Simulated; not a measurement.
# Simulated STM of Pt(100)-(3x1)-I, hollow site, part 3 of 3

Wanted: filled- and empty-state images of Pt(100)-(3x1)-I, hollow site.

Plane-wave DFT, PBE-D3(BJ), built-in PAW (the session's first sound run).

So far, work function, upper face (eV): step 2 (relaxation) 4.29; step 3 (images and spectra) 4.26.

## Step 4: A changed input

Level of this step: plane-wave DFT, PBE-D3(BJ), built-in PAW; Tersoff-Hamann images.

A run with a changed input: it repeats the earlier run that gave the images with kpoints.mp_grid.grid from [8, 22, 1] to [2, 6, 1]; its output block differs too.

Input file input.yaml:

```yaml
crystal:
  lattice:
    - [8.3155757468, 0.0, 0.0]
    - [0.0, 2.7718585823, 0.0]
    - [0.0, 0.0, 24.8858414693]
  atoms:
    - { symbol: Pt, position: [0.1666666667, 0.5, 0.341559678] }
    - { symbol: Pt, position: [0.5000000017, 0.5, 0.341559678] }
    - { symbol: Pt, position: [0.8333333317, 0.5, 0.341559678] }
    - { symbol: Pt, position: [1.7e-09, 0.0, 0.4203193214] }
    - { symbol: Pt, position: [0.3333333317, 0.0, 0.4203193214] }
    - { symbol: Pt, position: [0.6666666667, 0.0, 0.4203193214] }
    - { symbol: Pt, position: [0.1666666667, 0.5, 0.4995857083] }
    - { symbol: Pt, position: [0.4995780572, 0.5, 0.4990994658] }
    - { symbol: Pt, position: [0.8337552762, 0.5, 0.4990994658] }
    - { symbol: Pt, position: [-0.0083366053, 0.0, 0.5788749571] }
    - { symbol: Pt, position: [0.3416699387, 0.0, 0.5788749571] }
    - { symbol: Pt, position: [0.6666666667, 0.0, 0.5778952344] }
    - { symbol: I, position: [0.1666666667, 0.5, 0.667588748] }
kpoints:
  mp_grid: { grid: [2, 6, 1] }
hamiltonian:
  xc: pbe
  dispersion: d3bj
scf:
  occupations: { method: fermi_dirac, width: 0.05 }
  convergence: { dr2_threshold: 1.0e-09 }
  n_extra_bands: 26
efield:
  axis: 3
  dipole_correction: true
  ramp_position: 0.97
  ramp_width: 0.06
output:
  band_densities: [{ e_range: [-0.5, 0] }, { e_range: [0, 0.5] }]
  write_potential: true
  write_density: true
  volumetric_format: npy
```

The run is started by

```
$ dft run input.yaml --threads 4 --pin off --max-ram 6144MiB --backend cpu --events-out ev --progress --plain --runs-dir out
```

Numbers of over 12 decimals in the logs are rounded to 6 here.

The program printed:

```text
[...]
Crystal: 13 atoms, lattice volume = 573.609 Å³
Basis set: ecut = 420 eV, 11225 PW (Γ)
Bands: 143, of which v1, the nominal top of the filled ones, is band 117 counted from 1 (116 counted from 0)
Symmetry: 4 space group operations
[...]
k-points: 8 of 12
[...]
SCF iter   1: F=—  HF=-157791.427123 eV  |F-HF|=—  |Δ(HF+E_count)|=         —  Δρ=1.54e-2  dr2=1.98e1  ethr=1.77e-3  p=0.096 e·Å  D=3.03e-2 V/Å  ΔV_dip=-0.75 eV  dr2_dipole=6.92e0  V_vac-E_F(+/−)=4.30/5.05 eV  ⟨swp⟩=8.0  Hψ=4986  notcnv=0  defer=54
[...]
SCF iter  17: F=-157791.144278 eV  HF=-157791.144278 eV  |F-HF|=7.57e-10  |Δ(HF+E_count)|=   1.54e-9  Δρ=1.06e-7  dr2=2.82e-10  ethr=1.00e-12  p=0.173 e·Å  D=5.46e-2 V/Å  ΔV_dip=-1.36 eV  dr2_dipole=2.05e-11  V_vac-E_F(+/−)=4.25/5.61 eV  ⟨swp⟩=13.9  Hψ=3710  notcnv=0
SCF 1 converged in 17 iterations: F = -157791.144278 eV  dr2 = 2.82e-10
[...]
SCF converged after 17 iterations
Free energy (F): -157791.144278 eV
[...]
Internal energy: -157790.915764 eV  (E = F + TS)
E sigma→0 (E₀):  -157791.030021 eV
Entropy (-TS):   -0.228514 eV (-17.578 meV/atom)
Fermi energy:    4.768321 eV
Dipole field:    D = 0.054573 V/Å  (p = 0.172994 e·Å, saw-weighted, corrected)
Work function:   Φ+ = 4.2549 eV   Φ− = 5.6130 eV
[...]
--- Band table (eV; the first three rows and the last of 8) ---
  k-point 0: bands = [... 113 lower, 4.2431, 4.2778, 4.6188, 4.6947, 4.7301, 4.8158, 4.8449, 4.9174, ... 22 higher]
  k-point 1: bands = [... 113 lower, 4.1980, 4.2337, 4.2926, 4.6669, 4.7005, 4.7346, 4.7984, 4.8461, ... 22 higher]
  k-point 2: bands = [... 113 lower, 4.2594, 4.2755, 4.6143, 4.7023, 4.7860, 4.8364, 4.8938, 4.9310, ... 22 higher]
  k-point 7: bands = [... 113 lower, 5.2810, 5.3039, 5.7784, 5.9236, 7.0518, 7.0529, 7.0590, 7.2553, ... 22 higher]
--- Band densities, each state counted as filled ---
  window                                       electrons  max residual (eV)  cut levels
  e_range: [-0.5, 0]                            8.500000             3.5e-6           0
  e_range: [0, 0.5]                             8.000000             1.5e-5           0
```

Elapsed: 22 s, on 4 threads of Intel Xeon Platinum 8223CL at 3.00GHz (Skylake/Cascade Lake), shared host; peak memory 2 GiB; 82 s of CPU time.

| quantity | this run | earlier run | difference |
| --- | --- | --- | --- |
| work function, upper face (eV) | 4.255 | 4.261 | -0.0058 |
| work function, lower face (eV) | 5.613 | 5.663 | -0.050 |
| dipole along the normal (e·Å) | 0.1730 | 0.1787 | -0.0057 |
| decay constant at -0.5 V (Å⁻¹) | 1.346 | 1.231 | 0.11 |
| corrugation at -0.5 V, setpoint from 3.5 Å (Å) | 1.883 | 2.016 | -0.13 |
| decay constant at +0.5 V (Å⁻¹) | 1.115 | 1.133 | -0.017 |
| corrugation at +0.5 V, setpoint from 3.5 Å (Å) | 1.976 | 2.291 | -0.32 |

What moves beyond 0.01 in its unit (for the dipole 0.5 % and 5e-5 e·Å, for corrugations under 0.1 Å a tenth of their size): corrugation at +0.5 V, setpoint from 3.5 Å (-0.315 Å), corrugation at -0.5 V, setpoint from 3.5 Å (-0.133 Å), decay constant at -0.5 V (+0.115 Å⁻¹), dipole along the normal (-0.00568 e·Å) and work function, lower face (-0.0504 eV), among others.

The change shows in the results, which are not taken further.

## Step 5: Varying the input

Another changed input: it repeats the earlier run that gave the images with total_charge to 1; its output block differs too.

input.yaml, as its differences from that of step 4:

```diff
@@ -20,3 +20,3 @@
 kpoints:
-  mp_grid: { grid: [2, 6, 1] }
+  mp_grid: { grid: [8, 22, 1] }
 hamiltonian:
@@ -38 +38,2 @@
   volumetric_format: npy
+total_charge: 1
```

The program printed:

```text
Error: efield: with total_charge ≠ 0 without external_charges — the saw-weighted dipole of a charged cell depends on the ramp position (the isolated-slab reference a dipole correction restores does not exist for a charged slab), so the field energy is ill-defined under the jellium convention; neutralise the cell or drop the efield: block, which crystal.periodic lets a charged slab do
```

Elapsed: 0.03 s, on 4 threads; peak memory 0.04 GiB.

The input was rejected at the start.

The program's message: “Error: efield: with total_charge ≠ 0 without external_charges — the saw-weighted dipole of a charged cell depends on the ramp position (the isolated-slab reference a dipole correction restores does no …”

## Step 6: Summary of results

```
work function                                                         : 4.26 eV
filled states, sample bias -0.1 V, setpoint the mean density at 3.5 Å : corrugation 2.1 Å, highest over I
filled states, sample bias -0.5 V, setpoint the mean density at 3.5 Å : corrugation 2.0 Å, highest over I
filled states, sample bias -1 V, setpoint the mean density at 3.5 Å   : corrugation 1.9 Å, highest over I
empty states, sample bias +0.1 V, setpoint the mean density at 3.5 Å  : corrugation 2.0 Å, highest over I
empty states, sample bias +0.5 V, setpoint the mean density at 3.5 Å  : corrugation 2.3 Å, highest over I
empty states, sample bias +1 V, setpoint the mean density at 3.5 Å    : corrugation 2.2 Å, highest over I
```

The bright spots lie over I in the filled states and over I in the empty states, with corrugations from 1.9 to 2.3 Å. Between 3 and 5 Å the density falls as exp(−2κz) with κ from 1.09 to 1.26 Å⁻¹, so the current drops by a factor of 8.8 to 12 per ångström. Windows of 0.1 eV or less hold few states of the mesh, so their images are sensitive to sampling. The Tersoff-Hamann model takes an s-wave tip and leaves out forces between tip and sample. The in-plane cell was held at the value typed in, not relaxed. Spin-orbit coupling is left out, which matters for the bands of elements this heavy.

[Logs are printed without paths, hosts, clocks, repeated set-up lines and the standing remarks that a program may print on its own settings, such as how far it seeks lower states.]

[Hosts, paths, dates, database ids (printed as entryN), source tags and the programs' standing remarks are cut or masked in the printed files.]
